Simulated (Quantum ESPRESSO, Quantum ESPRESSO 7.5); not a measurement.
# puckered GeS, 1 layer: a series in strain along the first axis

What law, if any, do the results for puckered GeS, 1 layer follow against strain along the first axis?

Program: Quantum ESPRESSO 7.5. Level of theory: plane-wave DFT, PBE, GBRV ultrasoft pseudopotentials. Results are calculated unless marked as measured.

This is a report of a sequence of runs, with most program output left out.

**1. The starting structure**

The cell holds 4 atoms: 2 Ge and 2 S. Cell: a = 4.470 Å, b = 3.670 Å, c = 17.440 Å, α = 90.0°, β = 90.0°, γ = 90.0°. It derives from GeS. Vacuum lies along c.

Set-up: Cell and atoms are first relaxed; each strained cell is then held, the other axis too, and the atoms relax in it. A periodic run with 15 Å of vacuum in the starting cell gives the vacuum levels, and bands follow along a path.

Members -2, -1, 0, 1 and 2 took the same steps and show in the table alone.

**2. Variable-cell relaxation of the reference**

What the set-up leaves free in this member is relaxed.

Contents of ref.relax.in:

```
&control
  prefix = 'ref.relax'
  outdir = './out'
  pseudo_dir = './pseudo'
  nstep = 80
  forc_conv_thr = 0.0004
  calculation = 'vc-relax'
  etot_conv_thr = 1e-06
/
&system
  ibrav = 0
  nat = 4
  ntyp = 2
  ecutwfc = 50
  ecutrho = 250
  occupations = 'smearing'
  smearing = 'fd'
  degauss = 0.004
/
&electrons
  conv_thr = 1e-09
  mixing_beta = 0.4
  electron_maxstep = 120
  mixing_mode = 'plain'
/
&ions
/
&cell
  cell_dofree = '2Dxy'
  press_conv_thr = 0.3
/
ATOMIC_SPECIES
  Ge  72.6300  ge_pbe_v1.4.uspp.F.UPF
  S   32.0600  s_pbe_v1.4.uspp.F.UPF
CELL_PARAMETERS angstrom
  4.47000000000000 0.00000000000000 0.00000000000000
  0.00000000000000 3.67000000000000 0.00000000000000
  0.00000000000000 0.00000000000000 17.44000000000000
ATOMIC_POSITIONS crystal
  Ge  0.060000000000 0.000000000000 0.430045871560
  S   0.440000000000 0.500000000000 0.435779816514
  S   0.940000000000 0.000000000000 0.564220183486
  Ge  0.560000000000 0.500000000000 0.569954128440
K_POINTS automatic
  8 8 1 0 0 0
```

Run with:

```
OMP_NUM_THREADS=1 mpirun -n 4 pw.x -nk 4 -in ref.relax.in > ref.relax.out
```

It took 17 min on 4 MPI ranks of Arm Neoverse V1, shared host; peak memory 0.96 GiB.

Relaxation path (22 of 29):

```
step  energy less that of the first step (eV)  largest force (eV/Å)  volume (Å³)
   1                                   0.0000                0.1866       286.10
   2                                  -0.0027                0.1624       285.86
   4                                  -0.0088                0.0912       285.03
   5                                  -0.0106                0.0873       284.46
   6                                  -0.0113                0.0937       284.32
   8                                  -0.0141                0.0779       284.05
   9                                  -0.0155                0.0439       283.93
  10                                  -0.0157                0.0316       283.94
  12                                  -0.0159                0.0124       284.00
  13                                  -0.0159                0.0069       284.02
  14                                  -0.0160                0.0063       284.05
  16                                  -0.0160                0.0092       284.21
  17                                  -0.0160                0.0105       284.36
  18                                  -0.0161                0.0112       284.59
  20                                  -0.0162                0.0084       285.41
  21                                  -0.0162                0.0044       285.85
  22                                  -0.0162                0.0011       286.03
  24                                  -0.0164                0.0130       286.42
  25                                  -0.0165                0.0173       286.54
  26                                  -0.0166                0.0145       286.62
  28                                  -0.0166                0.0007       286.63
  29                                  -0.0167                0.0006       286.63
```

```
cell as run  before  after  change
      a (Å)   4.470  4.515  +1.0 %
      b (Å)   3.670  3.640  -0.8 %
```

The atoms that moved most (Å, along periodic axes as changes of fractional coordinates times the final cell, across vacuum about the mean position):

```
atom      dx     dy      dz  length
 Ge1   0.037  0.000  -0.065   0.074
 Ge4   0.037  0.000   0.065   0.074
  S2  -0.037  0.000   0.061   0.071
  S3  -0.037  0.000  -0.061   0.071
```

The relaxed structure:

```xyz
4
Lattice="4.5146 0.0000 0.0000 0.0000 3.6404 0.0000 0.0000 0.0000 17.4400" Properties=species:S:1:pos:R:3
Ge    0.3076    0.0000    7.4353
S     1.9497    1.8202    7.6605
S     4.2070    0.0000    9.7795
Ge    2.5649    1.8202   10.0047
```

 The last row is no step: it is a fresh SCF in the final cell with a new plane-wave basis, -0 meV from the row before.

Read from the output:

| Item | Value |
| --- | --- |
| free energy | -6470.4122 eV |
| Fermi energy | -0.6946 eV |

**3. Relaxing the ions, -4 %**

Contents of m0.relax.in:

```
&control
  prefix = 'm0.relax'
  outdir = './out'
  pseudo_dir = './pseudo'
  nstep = 40
  forc_conv_thr = 0.0003
  calculation = 'relax'
  tstress = .true.
/
&system
  ibrav = 0
  nat = 4
  ntyp = 2
  ecutwfc = 50
  ecutrho = 250
  occupations = 'smearing'
  smearing = 'fd'
  degauss = 0.002
/
&electrons
  conv_thr = 1e-09
  mixing_beta = 0.4
  electron_maxstep = 120
  mixing_mode = 'plain'
/
&ions
/
ATOMIC_SPECIES
  Ge  72.6300  ge_pbe_v1.4.uspp.F.UPF
  S   32.0600  s_pbe_v1.4.uspp.F.UPF
CELL_PARAMETERS angstrom
  4.33403351520000 0.00000000000000 0.00000000000000
  0.00000000000000 3.64039301200000 0.00000000000000
  0.00000000000000 0.00000000000000 17.44000000000000
ATOMIC_POSITIONS crystal
  Ge  0.068135627500 0.000000000000 0.426337155400
  S   0.431864372500 0.500000000000 0.439249835700
  S   0.931864372500 0.000000000000 0.560750164300
  Ge  0.568135627500 0.500000000000 0.573662844600
K_POINTS automatic
  8 8 1 0 0 0
```

Run with:

```
OMP_NUM_THREADS=1 mpirun -n 4 pw.x -nk 4 -in m0.relax.in > m0.relax.out
```

Wall time 7.8 min (4 MPI ranks); peak memory 0.92 GiB; 31 min of CPU time.

Step by step:

```
step  energy less that of the first step (eV)  largest force (eV/Å)
   1                                   0.0000                0.4092
   2                                  -0.0110                0.3060
   3                                  -0.0196                0.1951
   4                                  -0.0258                0.0514
   5                                  -0.0263                0.0305
   6                                  -0.0263                0.0304
   7                                  -0.0264                0.0298
   8                                  -0.0265                0.0279
   9                                  -0.0267                0.0245
  10                                  -0.0269                0.0234
  11                                  -0.0272                0.0222
  12                                  -0.0273                0.0169
  13                                  -0.0273                0.0130
  14                                  -0.0274                0.0064
```

The atoms that moved most (Å):

```
atom      dx     dy      dz  length
  S3   0.038  0.000   0.026   0.046
  S2   0.038  0.000  -0.026   0.046
 Ge4  -0.038  0.000  -0.007   0.039
 Ge1  -0.038  0.000   0.007   0.039
```

The relaxation lowers the energy by 7 meV an atom.

Read from the output:

| Property | Result |
| --- | --- |
| free energy | -6470.3990 eV |
| Fermi energy | -0.2865 eV |

**4. Ground state, -4 %**

The self-consistent run of this member.

Contents of m0.scf.in:

```
&control
  prefix = 'm0.scf'
  outdir = './out'
  pseudo_dir = './pseudo'
  calculation = 'scf'
  tprnfor = .true.
/
&system
  ibrav = 0
  nat = 4
  ntyp = 2
  ecutwfc = 40
  ecutrho = 200
  occupations = 'smearing'
  smearing = 'fd'
  degauss = 0.002
  nbnd = 24
/
&electrons
  conv_thr = 1e-09
  mixing_beta = 0.4
  electron_maxstep = 120
  mixing_mode = 'plain'
/
ATOMIC_SPECIES
  Ge  72.6300  ge_pbe_v1.4.uspp.F.UPF
  S   32.0600  s_pbe_v1.4.uspp.F.UPF
CELL_PARAMETERS angstrom
  4.33403351520000 0.00000000000000 0.00000000000000
  0.00000000000000 3.64039301200000 0.00000000000000
  0.00000000000000 0.00000000000000 17.44000000000000
ATOMIC_POSITIONS crystal
  Ge  0.059361432300 0.000000000000 0.426722394600
  S   0.440638567700 0.500000000000 0.437743567900
  S   0.940638567700 0.000000000000 0.562256432100
  Ge  0.559361432300 0.500000000000 0.573277605400
K_POINTS automatic
  8 8 1 0 0 0
```

Run with:

```
OMP_NUM_THREADS=1 mpirun -n 4 pw.x -nk 4 -in m0.scf.in > m0.scf.out
```

Run time: 36 s. Hardware: 4 MPI ranks; peak memory 0.66 GiB; 2.4 min of CPU time.

Read from the output:

```
free energy                          : -6470.3876 eV
Fermi energy                         : -0.286 eV
valence top, on the run's zero       : -1.198 eV
conduction bottom, on the run's zero : 0.3248 eV
gap by band count                    : 1.523 eV
```

**5. Electrostatic potential, -4 %**

plot_num = 11 writes the bare and Hartree potential, from which vacuum levels or, in a crystal, the mean potential are read.

Contents of m0.pot.in:

```
&inputpp
  prefix = 'm0.scf'
  outdir = './out'
  filplot = 'm0.pot.dat'
  plot_num = 11
/
```

Run with:

```
OMP_NUM_THREADS=1 mpirun -n 4 pp.x -in m0.pot.in > m0.pot.out
```

Run time: 1.1 s. Hardware: 4 MPI ranks; peak memory 0.1 GiB.

Numbers from this step:

- slope of the potential above: 6.56e-5 eV/Å
- upper vacuum line continued to the top atoms, over the valence top: 4.853 eV
- slope of the potential below: -4.92e-5 eV/Å
- lower vacuum line continued to the bottom atoms, over the valence top: 4.853 eV
- vacuum level at the upper face over the valence top of the mesh: 4.853 eV
- vacuum level at the lower face over the valence top of the mesh: 4.853 eV

Electrostatic potential energy of an electron; zero at the highest filled level of the SCF mesh. Potential energy, planar mean against z:

```
z (Å)  potential energy, planar mean (eV)
  0.0                                4.85
  0.5                                4.85
  1.0                                4.85
  1.5                                4.85
  2.0                                4.85
  2.5                                4.85
  3.0                                4.85
  3.5                                4.85
  4.0                                4.85
  4.5                                4.85
  5.0                                4.82
  5.5                                4.71
  6.0                                4.24
  6.5                                2.23
  7.0                               -4.92
  7.5                               -12.6
  8.0                               -8.00
  8.5                               0.895
  9.0                               0.330
  9.5                               -9.29
 10.0                               -12.2
 10.5                               -3.81
 11.0                                2.63
 11.5                                4.35
 12.0                                4.74
 12.5                                4.83
 13.0                                4.85
 13.5                                4.85
 14.0                                4.85
 14.5                                4.85
 15.0                                4.85
 15.5                                4.85
 16.0                                4.85
 16.5                                4.85
 17.0                                4.85
```

**6. Bands along a path, -4 %**

Bands along a path place the edges.

m0.bands.in is the input of step 4 with these lines changed:

```diff
@@ -1,7 +1,6 @@
 &control
-  prefix = 'm0.scf'
+  prefix = 'm0.bands'
   outdir = './out'
   pseudo_dir = './pseudo'
-  calculation = 'scf'
-  tprnfor = .true.
+  calculation = 'bands'
 /
@@ -16,6 +15,6 @@
   degauss = 0.002
-  nbnd = 24
+  nbnd = 26
 /
 &electrons
-  conv_thr = 1e-09
+  conv_thr = 1e-07
   mixing_beta = 0.4
@@ -36,3 +35,8 @@
   Ge  0.559361432300 0.500000000000 0.573277605400
-K_POINTS automatic
-  8 8 1 0 0 0
+K_POINTS crystal_b
+5
+  0.0000000000 0.0000000000 0.0000000000 12
+  0.5000000000 0.0000000000 0.0000000000 12
+  0.5000000000 0.5000000000 0.0000000000 12
+  0.0000000000 0.5000000000 0.0000000000 12
+  0.0000000000 0.0000000000 0.0000000000 1
```

Run with:

```
cp -r out/m0.scf.save out/m0.bands.save
cp out/m0.scf.xml out/m0.bands.xml
OMP_NUM_THREADS=1 mpirun -n 4 pw.x -nk 4 -in m0.bands.in > m0.bands.out
```

Run time: 39 s. Hardware: 4 MPI ranks; peak memory 0.4 GiB.

This step gave:

* conduction bottom, on the run's zero: 0.3213 eV
* gap by band count: 1.519 eV

Band numbers count within the set of bands kept for display. Electronic bands along the path, in eV, zero at the highest filled level of the SCF mesh; v1 is the highest filled band, c1 the lowest empty one:

```
  point     v4     v3     v2     v1    c1    c2    c3    c4
      Γ  -3.01  -1.80  -1.64  -0.19  1.61  2.92  3.62  4.20
halfway  -2.70  -1.66  -0.84  -0.56  2.17  2.51  3.18  3.73
      X  -2.06  -2.06  -0.38  -0.38  2.28  2.28  3.56  3.56
halfway  -2.63  -2.63  -1.08  -1.08  3.21  3.21  4.14  4.14
      S  -3.79  -3.79  -1.42  -1.42  3.48  3.48  4.80  4.80
halfway  -2.99  -2.99  -1.30  -1.30  2.66  2.66  3.87  3.87
      Y  -2.32  -2.32  -1.07  -1.07  1.78  1.78  2.61  2.61
halfway  -3.03  -2.13  -1.13  -0.54  2.13  2.17  3.45  3.64
      Γ  -3.01  -1.80  -1.64  -0.19  1.61  2.92  3.62  4.20
```

Along this path the valence top lies near X and the conduction bottom near Y.

**7. Relaxing the ions, -3 %**

Contents of m1.relax.in:

```
&control
  prefix = 'm1.relax'
  outdir = './out'
  pseudo_dir = './pseudo'
  nstep = 40
  forc_conv_thr = 0.0003
  calculation = 'relax'
  tstress = .true.
/
&system
  ibrav = 0
  nat = 4
  ntyp = 2
  ecutwfc = 50
  ecutrho = 250
  occupations = 'smearing'
  smearing = 'fd'
  degauss = 0.002
/
&electrons
  conv_thr = 1e-09
  mixing_beta = 0.4
  electron_maxstep = 120
  mixing_mode = 'plain'
/
&ions
/
ATOMIC_SPECIES
  Ge  72.6300  ge_pbe_v1.4.uspp.F.UPF
  S   32.0600  s_pbe_v1.4.uspp.F.UPF
CELL_PARAMETERS angstrom
  4.37917969765000 0.00000000000000 0.00000000000000
  0.00000000000000 3.64039301200000 0.00000000000000
  0.00000000000000 0.00000000000000 17.44000000000000
ATOMIC_POSITIONS crystal
  Ge  0.068135627500 0.000000000000 0.426337155400
  S   0.431864372500 0.500000000000 0.439249835700
  S   0.931864372500 0.000000000000 0.560750164300
  Ge  0.568135627500 0.500000000000 0.573662844600
K_POINTS automatic
  8 8 1 0 0 0
```

Run with:

```
OMP_NUM_THREADS=1 mpirun -n 4 pw.x -nk 4 -in m1.relax.in > m1.relax.out
```

The job ended after 7.7 min (4 MPI ranks; peak memory 0.92 GiB).

Step by step:

```
step  energy less that of the first step (eV)  largest force (eV/Å)
   1                                   0.0000                0.3045
   2                                  -0.0061                0.2270
   3                                  -0.0109                0.1477
   4                                  -0.0145                0.0406
   5                                  -0.0147                0.0224
   6                                  -0.0148                0.0227
   7                                  -0.0148                0.0223
   8                                  -0.0149                0.0209
   9                                  -0.0150                0.0185
  10                                  -0.0151                0.0162
  11                                  -0.0153                0.0142
  12                                  -0.0153                0.0093
  13                                  -0.0153                0.0072
```

The atoms that moved most (Å):

```
atom      dx     dy      dz  length
  S3   0.029  0.000   0.019   0.035
  S2   0.029  0.000  -0.019   0.035
 Ge4  -0.029  0.000  -0.005   0.029
 Ge1  -0.029  0.000   0.005   0.029
```

The relaxation lowers the energy by 4 meV an atom.

Numbers from this step:

```
free energy  : -6470.4048 eV
Fermi energy : -0.4346 eV
```

**8. Ground state, -3 %**

Contents of m1.scf.in:

```
&control
  prefix = 'm1.scf'
  outdir = './out'
  pseudo_dir = './pseudo'
  calculation = 'scf'
  tprnfor = .true.
/
&system
  ibrav = 0
  nat = 4
  ntyp = 2
  ecutwfc = 40
  ecutrho = 200
  occupations = 'smearing'
  smearing = 'fd'
  degauss = 0.002
  nbnd = 24
/
&electrons
  conv_thr = 1e-09
  mixing_beta = 0.4
  electron_maxstep = 120
  mixing_mode = 'plain'
/
ATOMIC_SPECIES
  Ge  72.6300  ge_pbe_v1.4.uspp.F.UPF
  S   32.0600  s_pbe_v1.4.uspp.F.UPF
CELL_PARAMETERS angstrom
  4.37917969765000 0.00000000000000 0.00000000000000
  0.00000000000000 3.64039301200000 0.00000000000000
  0.00000000000000 0.00000000000000 17.44000000000000
ATOMIC_POSITIONS crystal
  Ge  0.061590990000 0.000000000000 0.426602356500
  S   0.438409010000 0.500000000000 0.438142376200
  S   0.938409010000 0.000000000000 0.561857623800
  Ge  0.561590990000 0.500000000000 0.573397643500
K_POINTS automatic
  8 8 1 0 0 0
```

Run with:

```
OMP_NUM_THREADS=1 mpirun -n 4 pw.x -nk 4 -in m1.scf.in > m1.scf.out
```

It took 33 s on 4 MPI ranks; peak memory 0.5 GiB; 2.2 min of CPU time.

Numbers from this step:

| Item | Value |
| --- | --- |
| free energy | -6470.3933 eV |
| Fermi energy | -0.4341 eV |
| valence top, on the run's zero | -1.305 eV |
| conduction bottom, on the run's zero | 0.2841 eV |
| gap by band count | 1.589 eV |

**9. Relaxation with pw.x, 3 %**

Contents of m7.relax.in:

```
&control
  prefix = 'm7.relax'
  outdir = './out'
  pseudo_dir = './pseudo'
  nstep = 40
  forc_conv_thr = 0.0003
  calculation = 'relax'
  tstress = .true.
/
&system
  ibrav = 0
  nat = 4
  ntyp = 2
  ecutwfc = 50
  ecutrho = 250
  occupations = 'smearing'
  smearing = 'fd'
  degauss = 0.002
/
&electrons
  conv_thr = 1e-09
  mixing_beta = 0.4
  electron_maxstep = 120
  mixing_mode = 'plain'
/
&ions
/
ATOMIC_SPECIES
  Ge  72.6300  ge_pbe_v1.4.uspp.F.UPF
  S   32.0600  s_pbe_v1.4.uspp.F.UPF
CELL_PARAMETERS angstrom
  4.65005679235000 0.00000000000000 0.00000000000000
  0.00000000000000 3.64039301200000 0.00000000000000
  0.00000000000000 0.00000000000000 17.44000000000000
ATOMIC_POSITIONS crystal
  Ge  0.068135627500 0.000000000000 0.426337155400
  S   0.431864372500 0.500000000000 0.439249835700
  S   0.931864372500 0.000000000000 0.560750164300
  Ge  0.568135627500 0.500000000000 0.573662844600
K_POINTS automatic
  8 8 1 0 0 0
```

Run with:

```
OMP_NUM_THREADS=1 mpirun -n 4 pw.x -nk 4 -in m7.relax.in > m7.relax.out
```

Run time: 7.3 min. Hardware: 4 MPI ranks; peak memory 0.96 GiB; 29 min of CPU time.

Relaxation path:

```
step  energy less that of the first step (eV)  largest force (eV/Å)
   1                                   0.0000                0.2857
   2                                  -0.0054                0.2255
   3                                  -0.0100                0.1556
   4                                  -0.0138                0.0568
   5                                  -0.0143                0.0243
   6                                  -0.0144                0.0233
   7                                  -0.0144                0.0224
   8                                  -0.0145                0.0209
   9                                  -0.0146                0.0188
  10                                  -0.0147                0.0155
  11                                  -0.0149                0.0112
  12                                  -0.0150                0.0048
```

The atoms that moved most (Å):

```
atom      dx     dy      dz  length
  S2  -0.028  0.000   0.017   0.032
  S3  -0.028  0.000  -0.017   0.032
 Ge4   0.028  0.000   0.000   0.028
 Ge1   0.028  0.000   0.000   0.028
```

The relaxed structure:

```cif
data_structure
_symmetry_space_group_name_H-M 'P 1'
_symmetry_Int_Tables_number 1
_cell_length_a 4.6501
_cell_length_b 3.6404
_cell_length_c 17.4400
_cell_angle_alpha 90.000
_cell_angle_beta 90.000
_cell_angle_gamma 90.000
_cell_volume 295.22
loop_
_atom_site_label
_atom_site_type_symbol
_atom_site_fract_x
_atom_site_fract_y
_atom_site_fract_z
_atom_site_occupancy
Ge1 Ge 0.07405 0.00000 0.42632 1
S2 S 0.42595 0.50000 0.44024 1
S3 S 0.92595 0.00000 0.55976 1
Ge4 Ge 0.57405 0.50000 0.57368 1
```

The relaxation lowers the energy by 4 meV an atom.

This step gave:

- free energy: -6470.4078 eV
- Fermi energy: -0.7184 eV

**10. Ground state, 3 %**

Contents of m7.scf.in:

```
&control
  prefix = 'm7.scf'
  outdir = './out'
  pseudo_dir = './pseudo'
  calculation = 'scf'
  tprnfor = .true.
/
&system
  ibrav = 0
  nat = 4
  ntyp = 2
  ecutwfc = 40
  ecutrho = 200
  occupations = 'smearing'
  smearing = 'fd'
  degauss = 0.002
  nbnd = 24
/
&electrons
  conv_thr = 1e-09
  mixing_beta = 0.4
  electron_maxstep = 120
  mixing_mode = 'plain'
/
ATOMIC_SPECIES
  Ge  72.6300  ge_pbe_v1.4.uspp.F.UPF
  S   32.0600  s_pbe_v1.4.uspp.F.UPF
CELL_PARAMETERS angstrom
  4.65005679235000 0.00000000000000 0.00000000000000
  0.00000000000000 3.64039301200000 0.00000000000000
  0.00000000000000 0.00000000000000 17.44000000000000
ATOMIC_POSITIONS crystal
  Ge  0.074054530700 0.000000000000 0.426321732600
  S   0.425945469300 0.500000000000 0.440235906200
  S   0.925945469300 0.000000000000 0.559764093800
  Ge  0.574054530700 0.500000000000 0.573678267400
K_POINTS automatic
  8 8 1 0 0 0
```

Run with:

```
OMP_NUM_THREADS=1 mpirun -n 4 pw.x -nk 4 -in m7.scf.in > m7.scf.out
```

Run time: 37 s. Hardware: 4 MPI ranks; peak memory 0.72 GiB; 2.5 min of CPU time.

Numbers from this step:

```
free energy                          : -6470.3960 eV
Fermi energy                         : -0.7179 eV
valence top, on the run's zero       : -1.735 eV
conduction bottom, on the run's zero : 0.1041 eV
gap by band count                    : 1.839 eV
```

(Continued in part 2 of 2.)

[Logs are printed without paths, hosts, clocks, repeated set-up lines and the standing remarks that a program may print on its own settings, such as how far it seeks lower states.]

[Hosts, paths, dates, database ids (printed as entryN), source tags and the programs' standing remarks are cut or masked in the printed files.]

[Maps of the electrostatic potential energy from the unnamed code leave out the sawtooth potential of an applied field or a dipole correction, so their vacuum need not be flat; planar profiles and work functions include it.]
